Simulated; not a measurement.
# The 1T-TaS2 bilayer (AA) between two gates, part 2 of 2

Wanted: Fermi level and gate voltage of the 1T-TaS2 bilayer (AA) as it is charged.

Plane-wave DFT, PBEsol-D3(BJ), built-in PAW (the session's first sound run).

So far. Step 9 (Gated layer, added electrons -10×10¹³ per cm²): Against the uncharged case this takes -3.68 V.

### 10. The series together

This step: plane-wave DFT, PBEsol-D3(BJ), built-in PAW; charging by gates.

The potential behind each gate is read from every run and counted from the uncharged case.

Voltage on the gate against the layer's Fermi level, from the uncharged case, mean of the two gates. Table of gate voltage by added electrons:

```csv
added electrons (10¹³ per cm²),gate voltage (V)
-10.00,-3.68
-3.00,-1.10
-1.00,-0.365
0.00,0
1.00,0.364
3.00,1.09
10.00,3.60
```

Charge step over voltage step between neighbouring densities. Total capacitance against added electrons:

```csv
added electrons (10¹³ per cm²),total capacitance (µF/cm²)
-6.50,4.34
-2.00,4.37
-0.50,4.39
0.50,4.40
2.00,4.42
6.50,4.47
```

By hand: 10¹³ electrons per cm² are 0.001 e/Å², which by Gauss's law end a field of 0.181 V/Å. At 10×10¹³ holes per cm², shared by two gates, the field towards a gate is 0.905 V/Å, which over the 5 Å from the outer atoms would drop 4.52 V; the run needs 3.68 V.

### 11. A changed input

This step: plane-wave DFT, PBEsol-D3(BJ), built-in PAW.

A run with a changed input: it repeats the earlier run at 1 × 10¹³ added electrons per cm² with kpoints.mp_grid.grid from [48, 48, 1] to [38, 38, 1].

input.yaml reads:

```yaml
crystal:
  lattice:
    - [3.2878812659, 0.0, 0.0]
    - [-1.643940633, 2.8473887009, 0.0]
    - [0.0, 0.0, 48.6981650541]
  atoms:
    - { symbol: S, position: [0.6666666667, 0.3333333333, 0.4106930924] }
    - { symbol: Ta, position: [0.0, 0.0, 0.4425566026] }
    - { symbol: S, position: [0.3333333333, 0.6666666667, 0.4742000702] }
    - { symbol: S, position: [0.6666666667, 0.3333333333, 0.5257999298] }
    - { symbol: Ta, position: [0.0, 0.0, 0.5574433974] }
    - { symbol: S, position: [0.3333333333, 0.6666666667, 0.5893069076] }
  periodic: [true, true, false]
  symmetry: { detect: true }
total_charge: -0.009362
kpoints:
  mp_grid: { grid: [38, 38, 1] }
  band_path:
    path: [[0, 0, 0], [0.5, 0, 0], [0.33333333, 0.33333333, 0], [0, 0, 0]]
    npoints: 16
hamiltonian:
  xc: pbesol
  dispersion: d3bj
scf:
  occupations: { method: fermi_dirac, width: 0.02585 }
  convergence: { dr2_threshold: 1.0e-10 }
output:
  forces: true
  eigenvalues: true
  write_potential: true
  write_density: true
  volumetric_format: npy
external_charges:
  - { charge: 0, barrier: 10, axis: 3, height: 32.198, sigma: 0.25 }
  - { charge: 0.004681, axis: 3, height: 33.698, sigma: 0.5 }
  - { charge: 0, barrier: 10, axis: 3, height: 16.5, sigma: 0.25 }
  - { charge: 0.004681, axis: 3, height: 15.0, sigma: 0.5 }
```

The run is started by

```sh
> dft run input.yaml --threads 4 --pin off --max-ram 12288MiB --backend cpu --events-out ev --progress --plain --runs-dir out
```

It took 96 s on 4 threads of Arm Neoverse V1, shared host; peak memory 1.8 GiB; 6.4 min of CPU time.

```csv
quantity,this run,earlier run,difference
"potential beyond the upper barrier and gate, less the barrier, from the Fermi level (eV)",4.768,4.772,-0.0031
```

Nothing in the table moves by 0.01 in its unit.

The change did no harm here.

### 12. A changed input: magnetization = {"spin_polarized": true}

This step: plane-wave DFT, PBEsol-D3(BJ), built-in PAW, but for the change named below.

Another changed input: it repeats the earlier run at 1 × 10¹³ added electrons per cm² with magnetization to spin_polarized: true.

input.yaml, the sections that differ from step 11:

```yaml
crystal:
  lattice:
    - [3.2878812659, 0.0, 0.0]
    - [-1.643940633, 2.8473887009, 0.0]
    - [0.0, 0.0, 48.6981650541]
  atoms:
    - { symbol: S, position: [0.6666666667, 0.3333333333, 0.4106930924], spin: 3.0 }
    - { symbol: Ta, position: [0.0, 0.0, 0.4425566026], spin: 1.0 }
    - { symbol: S, position: [0.3333333333, 0.6666666667, 0.4742000702], spin: 3.0 }
    - { symbol: S, position: [0.6666666667, 0.3333333333, 0.5257999298], spin: 2.0 }
    - { symbol: Ta, position: [0.0, 0.0, 0.5574433974], spin: 1.0 }
    - { symbol: S, position: [0.3333333333, 0.6666666667, 0.5893069076], spin: 3.0 }
  periodic: [true, true, false]
  symmetry: { detect: true }
kpoints:
  mp_grid: { grid: [48, 48, 1] }
  band_path:
    path: [[0, 0, 0], [0.5, 0, 0], [0.33333333, 0.33333333, 0], [0, 0, 0]]
    npoints: 16
magnetization:
  spin_polarized: true
# total_charge, hamiltonian, scf, output, external_charges: as in step 11
```

The job ended after 6.2 min (4 threads; peak memory 4.4 GiB; 24 min of CPU time).

This step gave:

```yaml
energy_at_zero_smearing: -23161.0061 eV
potential_beyond_the_upper_barrier_and_gate_less_the_barrier_from_the_fermi_level: 4.772 eV
```

Deep bands are left out, so band numbers here count from the lowest band kept and differ from the log's. The electronic bands at the labelled points (eV, zero at the Fermi level; # counts the bands kept):

```csv
point,up #13,up #14,up #15,up #16,down #13,down #14,down #15,down #16
Γ,0.09,0.21,0.21,0.24,0.09,0.21,0.21,0.24
halfway,-0.66,-0.42,1.45,1.76,-0.66,-0.42,1.45,1.76
M,-1.36,-1.03,2.86,2.87,-1.36,-1.03,2.86,2.87
halfway,-0.11,0.34,2.32,2.51,-0.11,0.34,2.32,2.51
K,1.41,1.41,1.67,1.71,1.41,1.41,1.67,1.71
halfway,0.17,0.39,0.78,1.11,0.17,0.39,0.78,1.11
Γ,0.09,0.21,0.21,0.24,0.09,0.21,0.21,0.24
```

```csv
quantity,this run,earlier run,difference
"potential beyond the upper barrier and gate, less the barrier, from the Fermi level (eV)",4.772,4.772,0
```

Nothing in the table moves by 0.01 in its unit.

### 13. Outcome

```json
{
 "gap with uncharged gates": "none",
 "gate voltage at 10×10¹³ holes per cm²": "-3.68 V",
 "gate voltage at 10×10¹³ electrons per cm²": "+3.60 V",
 "total capacitance near 6.5×10¹³ holes per cm²": "4.34 µF/cm²"
}
```

Putting 10×10¹³ holes per cm² on the layer takes -3.68 V on the gates; how far the Fermi level moves against the bands is taken for single layers without spin and with an even electron count alone. Plates 5 Å apart on both sides would give 3.54 µF/cm² in vacuum; the computed total runs from 4.3 to 4.47 µF/cm². A value over that of the plates means that the screening charge has its centre outside the outer atoms; a low density of states works the other way. Few carriers sample few k-points, so the slopes at the lowest densities depend on the mesh and on the temperature. The gates are charged sheets behind model barriers, not atoms. The first relaxation ran with spin and lost its moment, and the later runs have none; other magnetic states were not tried. Spin-orbit coupling is left out, which matters for the bands of elements this heavy. With this functional, D3(BJ) tends to leave the relaxed cell short of measured lattice constants, by some per cent.

[Logs are printed without paths, hosts, clocks, repeated set-up lines and the standing remarks that a program may print on its own settings, such as how far it seeks lower states.]

[Hosts, paths, dates, database ids (printed as entryN), source tags and the programs' standing remarks are cut or masked in the printed files.]

[Maps of the electrostatic potential energy from the program leave out the sawtooth potential of an applied field or a dipole correction, so their vacuum need not be flat; planar profiles and work functions include it.]
